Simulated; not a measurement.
# Transmission past a defect: armchair GaN nanoribbon (N = 3, H edges), divacancy of Ga and N, part 3 of 4

Wanted: the relaxed defect and the transmission past it, beside the channels of the perfect wire.

DFT PBE, plane waves, PAW; relaxation of a wire's period (the session's first sound run).

So far. Step 2 (Relaxing the period): The cell's length comes to 5.595 Å with spin left out. Step 3 (The perfect wire): At the computed energy nearest the Fermi level there are 0 channels a spin; the gap is 3.63 eV.

**4. Relaxation of the scattering region**

This step: DFT PBE, plane waves, PAW; relaxation of a junction in a wire, ends held.

System of this step: armchair GaN nanoribbon (N = 3, H edges), divacancy of Ga and N. The cell holds 68 atoms: 20 Ga, 20 N and 28 H. Its edges and angles: a = 12.854 Å, b = 7.000 Å, c = 39.162 Å, α = 90.0°, β = 90.0°, γ = 90.0°. Regions: held atoms, 40 atoms (12 Ga, 12 N and 16 H); free atoms, 28 atoms (8 Ga, 8 N and 12 H). Vacuum lies along a and b. The structure's axis is c.

28 atoms at the defect are free to relax, while 40 stay where the perfect wire has them, so that the ends still repeat as a lead. The cutoff is set under the files' recommended one to save time.

The input, input.yaml:

```yaml
crystal:
  lattice:
    - [12.854, 0.0, 0.0]
    - [0.0, 7.0, 0.0]
    - [0.0, 0.0, 39.1623001656]
  atoms:
    - { symbol: Ga, position: [0.373812837, 0.5, 0.000160311] }
    - { symbol: Ga, position: [0.626212971, 0.5, 0.000160311] }
    - { symbol: "N", position: [0.380441043, 0.5, 0.046929019] }
    - { symbol: "N", position: [0.619584765, 0.5, 0.046929019] }
    - { symbol: H, position: [0.31150504, 0.5, 0.059731773] }
    - { symbol: H, position: [0.688520767, 0.5, 0.059731773] }
    - { symbol: Ga, position: [0.500012904, 0.5, 0.07281879] }
    - { symbol: "N", position: [0.500012904, 0.5, 0.120095604] }
    - { symbol: H, position: [0.268342206, 0.5, 0.123491327] }
    - { symbol: H, position: [0.731683601, 0.5, 0.123491327] }
    - { symbol: Ga, position: [0.373812837, 0.5, 0.143017454] }
    - { symbol: Ga, position: [0.626212971, 0.5, 0.143017454] }
    - { symbol: "N", position: [0.380441043, 0.5, 0.189786161] }
    - { symbol: "N", position: [0.619584765, 0.5, 0.189786161] }
    - { symbol: H, position: [0.31150504, 0.5, 0.202588916] }
    - { symbol: H, position: [0.688520767, 0.5, 0.202588916] }
    - { symbol: Ga, position: [0.500012904, 0.5, 0.215675933] }
    - { symbol: "N", position: [0.500012904, 0.5, 0.262952747] }
    - { symbol: H, position: [0.268342206, 0.5, 0.26634847] }
    - { symbol: H, position: [0.731683601, 0.5, 0.26634847] }
    - { symbol: Ga, position: [0.373812837, 0.5, 0.285874597] }
    - { symbol: Ga, position: [0.626212971, 0.5, 0.285874597] }
    - { symbol: "N", position: [0.380441043, 0.5, 0.332643304] }
    - { symbol: "N", position: [0.619584765, 0.5, 0.332643304] }
    - { symbol: H, position: [0.31150504, 0.5, 0.345446059] }
    - { symbol: H, position: [0.688520767, 0.5, 0.345446059] }
    - { symbol: Ga, position: [0.500012904, 0.5, 0.358533075] }
    - { symbol: "N", position: [0.500012904, 0.5, 0.40580989] }
    - { symbol: H, position: [0.268342206, 0.5, 0.409205612] }
    - { symbol: H, position: [0.731683601, 0.5, 0.409205612] }
    - { symbol: Ga, position: [0.373812837, 0.5, 0.42873174] }
    - { symbol: Ga, position: [0.626212971, 0.5, 0.42873174] }
    - { symbol: "N", position: [0.380441043, 0.5, 0.475500447] }
    - { symbol: "N", position: [0.619584765, 0.5, 0.475500447] }
    - { symbol: H, position: [0.31150504, 0.5, 0.488303202] }
    - { symbol: H, position: [0.688520767, 0.5, 0.488303202] }
    - { symbol: H, position: [0.268342206, 0.5, 0.552062755] }
    - { symbol: H, position: [0.731683601, 0.5, 0.552062755] }
    - { symbol: Ga, position: [0.373812837, 0.5, 0.571588883] }
    - { symbol: Ga, position: [0.626212971, 0.5, 0.571588883] }
    - { symbol: "N", position: [0.380441043, 0.5, 0.61835759] }
    - { symbol: "N", position: [0.619584765, 0.5, 0.61835759] }
    - { symbol: H, position: [0.31150504, 0.5, 0.631160344] }
    - { symbol: H, position: [0.688520767, 0.5, 0.631160344] }
    - { symbol: Ga, position: [0.500012904, 0.5, 0.644247361] }
    - { symbol: "N", position: [0.500012904, 0.5, 0.691524176] }
    - { symbol: H, position: [0.268342206, 0.5, 0.694919898] }
    - { symbol: H, position: [0.731683601, 0.5, 0.694919898] }
    - { symbol: Ga, position: [0.373812837, 0.5, 0.714446026] }
    - { symbol: Ga, position: [0.626212971, 0.5, 0.714446026] }
    - { symbol: "N", position: [0.380441043, 0.5, 0.761214733] }
    - { symbol: "N", position: [0.619584765, 0.5, 0.761214733] }
    - { symbol: H, position: [0.31150504, 0.5, 0.774017487] }
    - { symbol: H, position: [0.688520767, 0.5, 0.774017487] }
    - { symbol: Ga, position: [0.500012904, 0.5, 0.787104504] }
    - { symbol: "N", position: [0.500012904, 0.5, 0.834381318] }
    - { symbol: H, position: [0.268342206, 0.5, 0.837777041] }
    - { symbol: H, position: [0.731683601, 0.5, 0.837777041] }
    - { symbol: Ga, position: [0.373812837, 0.5, 0.857303169] }
    - { symbol: Ga, position: [0.626212971, 0.5, 0.857303169] }
    - { symbol: "N", position: [0.380441043, 0.5, 0.904071876] }
    - { symbol: "N", position: [0.619584765, 0.5, 0.904071876] }
    - { symbol: H, position: [0.31150504, 0.5, 0.91687463] }
    - { symbol: H, position: [0.688520767, 0.5, 0.91687463] }
    - { symbol: Ga, position: [0.500012904, 0.5, 0.929961647] }
    - { symbol: "N", position: [0.500012904, 0.5, 0.977238461] }
    - { symbol: H, position: [0.268342206, 0.5, 0.980634184] }
    - { symbol: H, position: [0.731683601, 0.5, 0.980634184] }
kpoints:
  mp_grid: { grid: [1, 1, 1] }
scf:
  occupations: { method: fermi_dirac, width: 0.1 }
hamiltonian:
  xc: pbe
relax:
  constraints:
    - { sites: [0, 1, 2, 3, 4, 5, 6, 7, 8, 9, 10, 11, 12, 13, 14, 15, 16, 17, 18, 19, 48, 49, 50, 51, 52, 53, 54, 55, 56, 57, 58, 59, 60, 61, 62, 63, 64, 65, 66, 67] }
  f_tol: 0.07
  max_steps: 30
basis:
  ecutwfc: "340 eV"
```

Command:

```
$ dft run input.yaml --threads 4 --pin off --max-ram 16384MiB --backend cpu --events-out ev --progress --plain --runs-dir out
```

Numbers of over 12 decimals in the logs are rounded to 6 here.

The log of the run:

```text
[...]
Crystal: 68 atoms, lattice volume = 3523.745 Å³
Basis set: ecut = 340 eV, 50167 PW (Γ), exchange–correlation on 160×90×480 points (8 copies of the dense FFT grid, shifted against one another)
Bands: 262, of which v1, the nominal top of the filled ones, is band 194 counted from 1 (193 counted from 0)
Symmetry: 4 space group operations
[...]
k-points: 1
[...]
SCF iter   1: F=—  HF=-83777.797699 eV  |F-HF|=—  |Δ(HF+E_count)|=         —  Δρ=4.65e-3  dr2=2.52e0  ethr=1.77e-3  ⟨swp⟩=6.0  Hψ=1146  notcnv=0  defer=16
[...]
SCF iter  11: F=-83777.791367 eV  HF=-83777.791328 eV  |F-HF|=3.94e-5  |Δ(HF+E_count)|=   5.40e-7  Δρ=2.84e-5  dr2=3.36e-5  ethr=2.58e-8  ⟨swp⟩=2.0  Hψ=839  notcnv=0
SCF 1 converged in 11 iterations: F = -83777.791367 eV  dr2 = 3.36e-5
[...]
relax step   1: F+E_penalty+E_count = -83777.79136722 eV  Δ(F+E_penalty+E_count) = +0.000e0 eV  max|allowed force component| = 1.456e0 eV/Å  Δτ_max = 0.0000 Å  (11 SCF iters, dr2 threshold 1.00e-4 eV, accepted)
[...]
SCF iter  10: F=-83778.325971 eV  HF=-83778.326025 eV  |F-HF|=5.49e-5  |Δ(HF+E_count)|=   2.71e-5  Δρ=3.57e-5  dr2=8.15e-5  ethr=2.58e-8  ⟨swp⟩=2.0  Hψ=821  notcnv=0
SCF 2 converged in 10 iterations: F = -83778.325971 eV  dr2 = 8.15e-5
[...]
relax step   2: F+E_penalty+E_count = -83778.32597054 eV  Δ(F+E_penalty+E_count) = -5.346e-1 eV  max|allowed force component| = 9.663e-1 eV/Å  Δτ_max = 0.1945 Å  (10 SCF iters, dr2 threshold 1.00e-4 eV, accepted)
SCF iter   1: F=—  HF=-83778.691525 eV  |F-HF|=—  |Δ(HF+E_count)|=         —  Δρ=3.50e-3  dr2=3.43e-1  ethr=1.90e-3  ⟨swp⟩=4.0  Hψ=686  notcnv=0  defer=37
[...]
SCF iter   9: F=-83778.642810 eV  HF=-83778.642825 eV  |F-HF|=1.49e-5  |Δ(HF+E_count)|=   2.38e-5  Δρ=3.12e-5  dr2=4.28e-5  ethr=1.50e-8  ⟨swp⟩=2.0  Hψ=736  notcnv=0
SCF 3 converged in 9 iterations: F = -83778.642810 eV  dr2 = 4.28e-5
relax step   3: F+E_penalty+E_count = -83778.64281032 eV  Δ(F+E_penalty+E_count) = -3.168e-1 eV  max|allowed force component| = 5.746e-1 eV/Å  Δτ_max = 0.1997 Å  (9 SCF iters, dr2 threshold 5.84e-5 eV, accepted)
[... from here on, the SCF cycles and remarks between the steps are left out ...]
relax step   4: F+E_penalty+E_count = -83778.70269336 eV  Δ(F+E_penalty+E_count) = -5.988e-2 eV  max|allowed force component| = 1.959e-1 eV/Å  Δτ_max = 0.0896 Å  (8 SCF iters, dr2 threshold 1.00e-4 eV, accepted)
relax step   5: F+E_penalty+E_count = -83778.80058190 eV  Δ(F+E_penalty+E_count) = -9.789e-2 eV  max|allowed force component| = 4.080e-1 eV/Å  Δτ_max = 0.1952 Å  (16 SCF iters, accepted)
relax step   6: F+E_penalty+E_count = -83778.98649746 eV  Δ(F+E_penalty+E_count) = -1.859e-1 eV  max|allowed force component| = 6.680e-1 eV/Å  Δτ_max = 0.1951 Å  (9 SCF iters, dr2 threshold 1.93e-5 eV, accepted)
relax step   7: F+E_penalty+E_count = -83779.34750263 eV  Δ(F+E_penalty+E_count) = -3.610e-1 eV  max|allowed force component| = 8.652e-1 eV/Å  Δτ_max = 0.1940 Å  (7 SCF iters, dr2 threshold 1.00e-4 eV, accepted)
relax step   8: F+E_penalty+E_count = -83779.96831030 eV  Δ(F+E_penalty+E_count) = -6.208e-1 eV  max|allowed force component| = 1.552e0 eV/Å  Δτ_max = 0.1919 Å  (6 SCF iters, dr2 threshold 1.00e-4 eV, accepted)
relax step   9: F+E_penalty+E_count = -83780.91068735 eV  Δ(F+E_penalty+E_count) = -9.424e-1 eV  max|allowed force component| = 2.551e0 eV/Å  Δτ_max = 0.1951 Å  (6 SCF iters, dr2 threshold 1.00e-4 eV, accepted)
relax step  10: F+E_penalty+E_count = -83781.90473699 eV  Δ(F+E_penalty+E_count) = -9.940e-1 eV  max|allowed force component| = 3.142e0 eV/Å  Δτ_max = 0.1950 Å  (6 SCF iters, dr2 threshold 1.00e-4 eV, accepted)
relax step  11: F+E_penalty+E_count = -83782.46789123 eV  Δ(F+E_penalty+E_count) = -5.632e-1 eV  max|allowed force component| = 3.866e0 eV/Å  Δτ_max = 0.1944 Å  (8 SCF iters, dr2 threshold 1.00e-4 eV, accepted)
relax step  12: F+E_penalty+E_count = -83782.72287048 eV  Δ(F+E_penalty+E_count) = -2.550e-1 eV  max|allowed force component| = 8.797e-1 eV/Å  Δτ_max = 0.1925 Å  (6 SCF iters, dr2 threshold 1.00e-4 eV, accepted)
relax step  13: F+E_penalty+E_count = -83782.76682141 eV  Δ(F+E_penalty+E_count) = -4.395e-2 eV  max|allowed force component| = 5.357e-1 eV/Å  Δτ_max = 0.1957 Å  (5 SCF iters, dr2 threshold 4.84e-5 eV, accepted)
relax step  14: F+E_penalty+E_count = -83782.78284549 eV  Δ(F+E_penalty+E_count) = -1.602e-2 eV  max|allowed force component| = 1.081e-1 eV/Å  Δτ_max = 0.0714 Å  (6 SCF iters, dr2 threshold 1.79e-5 eV, accepted)
SCF iter   1: F=—  HF=-83782.783182 eV  |F-HF|=—  |Δ(HF+E_count)|=         —  Δρ=2.10e-4  dr2=9.58e-4  ethr=2.06e-6  ⟨swp⟩=3.0  Hψ=568  notcnv=0  defer=26
[...]
SCF iter   7: F=-83782.783572 eV  HF=-83782.783572 eV  |F-HF|=2.47e-10  |Δ(HF+E_count)|=   1.96e-8  Δρ=4.02e-7  dr2=4.56e-9  ethr=2.58e-11  ⟨swp⟩=4.0  Hψ=728  notcnv=0
SCF 15 converged in 7 iterations: F = -83782.783572 eV  dr2 = 4.56e-9
relax step  15: F+E_penalty+E_count = -83782.78357196 eV  Δ(F+E_penalty+E_count) = -7.265e-4 eV  max|allowed force component| = 1.959e-2 eV/Å  Δτ_max = 0.0065 Å  (7 SCF iters, accepted)
SCF converged after 7 iterations
Free energy (F): -83782.783572 eV
[...]
Internal energy: -83782.776369 eV  (E = F + TS)
E sigma→0 (E₀):  -83782.779970 eV
Entropy (-TS):   -0.007203 eV (-0.106 meV/atom)
Fermi energy:    -1.118155 eV
[...]
--- Forces (eV/Å), atoms counted from 1 ---
  atom   1  Ga     0.00652084     0.00000000     0.01584159
  atom   2  Ga    -0.00652084     0.00000000     0.01584159
  atom   3  N      0.01444050     0.00000000    -0.02621174
  atom   4  N     -0.01444050     0.00000000    -0.02621174
  atom   5  H     -0.02334591     0.00000000     0.01425646
  atom   6  H      0.02334591     0.00000000     0.01425646
  atom   7  Ga     0.00000000     0.00000000     0.03141484
  atom   8  N      0.00000000     0.00000000    -0.01599845
  atom   9  H     -0.01625977     0.00000000    -0.01176809
  atom  10  H      0.01625977     0.00000000    -0.01176809
  atom  11  Ga     0.00677155     0.00000000     0.01615470
  atom  12  Ga    -0.00677155     0.00000000     0.01615470
  atom  13  N      0.01401467     0.00000000    -0.02715471
  atom  14  N     -0.01401467     0.00000000    -0.02715471
  atom  15  H     -0.02327976     0.00000000     0.01445990
  atom  16  H      0.02327976     0.00000000     0.01445990
  atom  17  Ga     0.00000000     0.00000000     0.03072915
  atom  18  N      0.00000000     0.00000000    -0.03759560
  atom  19  H     -0.03665346     0.00000000    -0.03299595
  atom  20  H      0.03665346     0.00000000    -0.03299595
  atom  21  Ga     0.00075849     0.00000000    -0.00212047
  atom  22  Ga    -0.00075849     0.00000000    -0.00212047
  atom  23  N      0.00129110     0.00000000     0.01527937
  atom  24  N     -0.00129110     0.00000000     0.01527937
  atom  25  H      0.00153633     0.00000000    -0.01004928
  atom  26  H     -0.00153633     0.00000000    -0.01004928
  atom  27  Ga     0.00000000     0.00000000    -0.01628989
  atom  28  N      0.00000000     0.00000000     0.01831454
  atom  29  H      0.00166019     0.00000000     0.00163928
  atom  30  H     -0.00166019     0.00000000     0.00163928
  atom  31  Ga    -0.00101477     0.00000000    -0.01322406
  atom  32  Ga     0.00101477     0.00000000    -0.01322406
  atom  33  N     -0.00178855     0.00000000     0.01958764
  atom  34  N      0.00178855     0.00000000     0.01958764
  atom  35  H      0.00153750     0.00000000    -0.01232002
  atom  36  H     -0.00153750     0.00000000    -0.01232002
  atom  37  H      0.00078637     0.00000000     0.00072053
  atom  38  H     -0.00078637     0.00000000     0.00072053
  atom  39  Ga    -0.00212020     0.00000000    -0.00299195
  atom  40  Ga     0.00212020     0.00000000    -0.00299195
[...]
atom  57  H     -0.01587616     0.00000000    -0.01171946
  atom  58  H      0.01587616     0.00000000    -0.01171946
  atom  59  Ga     0.00528895     0.00000000     0.01645029
  atom  60  Ga    -0.00528895     0.00000000     0.01645029
  atom  61  N      0.01473015     0.00000000    -0.02647599
  atom  62  N     -0.01473015     0.00000000    -0.02647599
  atom  63  H     -0.02340265     0.00000000     0.01416267
  atom  64  H      0.02340265     0.00000000     0.01416267
  atom  65  Ga     0.00000000     0.00000000     0.03157276
  atom  66  N      0.00000000     0.00000000    -0.01582305
  atom  67  H     -0.01616016     0.00000000    -0.01168895
  atom  68  H      0.01616016     0.00000000    -0.01168895
  max |Σ_I F_I| component: 6.14e-5 eV/Å
--- Relaxed structure (15 steps of the walk, 15 accepted, 0 SCFs on fresh bases) ---
  F+E_penalty+E_count = -83782.78357196 eV   max|allowed force component| = 1.959e-2 eV/Å
  atoms:
    - { symbol: Ga, position: [0.373813, 0.5, 0.000160311] }
    - { symbol: Ga, position: [0.626213, 0.5, 0.000160311] }
    - { symbol: N, position: [0.380441, 0.5, 0.046929019] }
    - { symbol: N, position: [0.619585, 0.5, 0.046929019] }
    - { symbol: H, position: [0.311505, 0.5, 0.059732] }
    - { symbol: H, position: [0.688521, 0.5, 0.059732] }
    - { symbol: Ga, position: [0.500013, 0.5, 0.07281879] }
    - { symbol: N, position: [0.500013, 0.5, 0.120095604] }
    - { symbol: H, position: [0.268342, 0.5, 0.123491] }
    - { symbol: H, position: [0.731684, 0.5, 0.123491] }
    - { symbol: Ga, position: [0.373813, 0.5, 0.143017454] }
    - { symbol: Ga, position: [0.626213, 0.5, 0.143017454] }
    - { symbol: N, position: [0.380441, 0.5, 0.189786161] }
    - { symbol: N, position: [0.619585, 0.5, 0.189786161] }
    - { symbol: H, position: [0.311505, 0.5, 0.202588916] }
    - { symbol: H, position: [0.688521, 0.5, 0.202588916] }
    - { symbol: Ga, position: [0.500013, 0.5, 0.215675933] }
    - { symbol: N, position: [0.500013, 0.5, 0.262952747] }
    - { symbol: H, position: [0.268342, 0.5, 0.26634847] }
    - { symbol: H, position: [0.731684, 0.5, 0.26634847] }
    - { symbol: Ga, position: [0.373772, 0.5, 0.285807] }
    - { symbol: Ga, position: [0.626254, 0.5, 0.285807] }
    - { symbol: N, position: [0.380256, 0.5, 0.332518] }
    - { symbol: N, position: [0.619769, 0.5, 0.332518] }
    - { symbol: H, position: [0.311217, 0.5, 0.345290] }
    - { symbol: H, position: [0.688808, 0.5, 0.345290] }
    - { symbol: Ga, position: [0.500013, 0.5, 0.358339] }
    - { symbol: N, position: [0.500013, 0.5, 0.405120] }
    - { symbol: H, position: [0.266213, 0.5, 0.425297] }
    - { symbol: H, position: [0.733813, 0.5, 0.425297] }
    - { symbol: Ga, position: [0.383325, 0.5, 0.433015] }
    - { symbol: Ga, position: [0.616701, 0.5, 0.433015] }
    - { symbol: N, position: [0.444878, 0.5, 0.475253] }
    - { symbol: N, position: [0.555148, 0.5, 0.475253] }
    - { symbol: H, position: [0.412595, 0.5, 0.498938] }
    - { symbol: H, position: [0.587431, 0.5, 0.498938] }
    - { symbol: H, position: [0.308201, 0.5, 0.546064] }
    - { symbol: H, position: [0.691824, 0.5, 0.546064] }
    - { symbol: Ga, position: [0.404229, 0.5, 0.570806] }
    - { symbol: Ga, position: [0.595797, 0.5, 0.570806] }
    - { symbol: N, position: [0.382270, 0.5, 0.617334] }
    - { symbol: N, position: [0.617756, 0.5, 0.617334] }
    - { symbol: H, position: [0.310114, 0.5, 0.628080] }
    - { symbol: H, position: [0.689912, 0.5, 0.628080] }
    - { symbol: Ga, position: [0.500013, 0.5, 0.644625] }
    - { symbol: N, position: [0.500013, 0.5, 0.691660] }
    - { symbol: H, position: [0.268545, 0.5, 0.694786] }
    - { symbol: H, position: [0.731481, 0.5, 0.694786] }
    - { symbol: Ga, position: [0.373813, 0.5, 0.714446026] }
    - { symbol: Ga, position: [0.626213, 0.5, 0.714446026] }
    - { symbol: N, position: [0.380441, 0.5, 0.761214733] }
    - { symbol: N, position: [0.619585, 0.5, 0.761214733] }
    - { symbol: H, position: [0.311505, 0.5, 0.774017487] }
    - { symbol: H, position: [0.688521, 0.5, 0.774017487] }
    - { symbol: Ga, position: [0.500013, 0.5, 0.787104504] }
    - { symbol: N, position: [0.500013, 0.5, 0.834381318] }
    - { symbol: H, position: [0.268342, 0.5, 0.837777041] }
    - { symbol: H, position: [0.731684, 0.5, 0.837777041] }
    - { symbol: Ga, position: [0.373813, 0.5, 0.857303] }
    - { symbol: Ga, position: [0.626213, 0.5, 0.857303] }
    - { symbol: N, position: [0.380441, 0.5, 0.904071876] }
    - { symbol: N, position: [0.619585, 0.5, 0.904071876] }
    - { symbol: H, position: [0.311505, 0.5, 0.91687463] }
    - { symbol: H, position: [0.688521, 0.5, 0.91687463] }
    - { symbol: Ga, position: [0.500013, 0.5, 0.929961647] }
    - { symbol: N, position: [0.500013, 0.5, 0.977238461] }
    - { symbol: H, position: [0.268342, 0.5, 0.980634184] }
    - { symbol: H, position: [0.731684, 0.5, 0.980634184] }
```

Elapsed: 3.8 min, on 4 threads of Arm Neoverse V1, shared host; peak memory 2.3 GiB; 15 min of CPU time.

Relaxation path:

```
step  energy less that of the first step (eV)  largest force component (eV/Å)
   1                                   0.0000                          1.4555
   2                                  -0.5346                          0.9663
   3                                  -0.8514                          0.5746
   4                                  -0.9113                          0.1959
   5                                  -1.0092                          0.4080
   6                                  -1.1951                          0.6680
   7                                  -1.5561                          0.8652
   8                                  -2.1769                          1.5521
   9                                  -3.1193                          2.5506
  10                                  -4.1134                          3.1416
  11                                  -4.6765                          3.8663
  12                                  -4.9315                          0.8797
  13                                  -4.9755                          0.5357
  14                                  -4.9915                          0.1081
  15                                  -4.9922                          0.0196
```

The run keeps the 4 symmetry operations that it works with, so distortions that break them were not tested.

The atoms that moved most (Å):

```
atom      dx     dy      dz  length
 H35   1.299  0.000   0.416   1.365
 H36  -1.299  0.000   0.416   1.365
 N34  -0.828  0.000  -0.010   0.828
 N33   0.828  0.000  -0.010   0.828
 H30   0.027  0.000   0.630   0.631
 H29  -0.027  0.000   0.630   0.631
 H37   0.512  0.000  -0.235   0.564
 H38  -0.512  0.000  -0.235   0.564
```

Numbers from this step:

* energy at zero smearing: -83782.7800 eV

The largest force component on a free atom ends at 0.020 eV/Å, under the limit of 0.07.  2 atoms of the wire itself, hydrogen apart, moved by over 0.45 Å, up to 0.83 Å.

(Part 3 of 4 ends here.)

[Logs are printed without paths, hosts, clocks, repeated set-up lines and the standing remarks that a program may print on its own settings, such as how far it seeks lower states.]

[Hosts, paths, dates, database ids (printed as entryN), source tags and the programs' standing remarks are cut or masked in the printed files.]
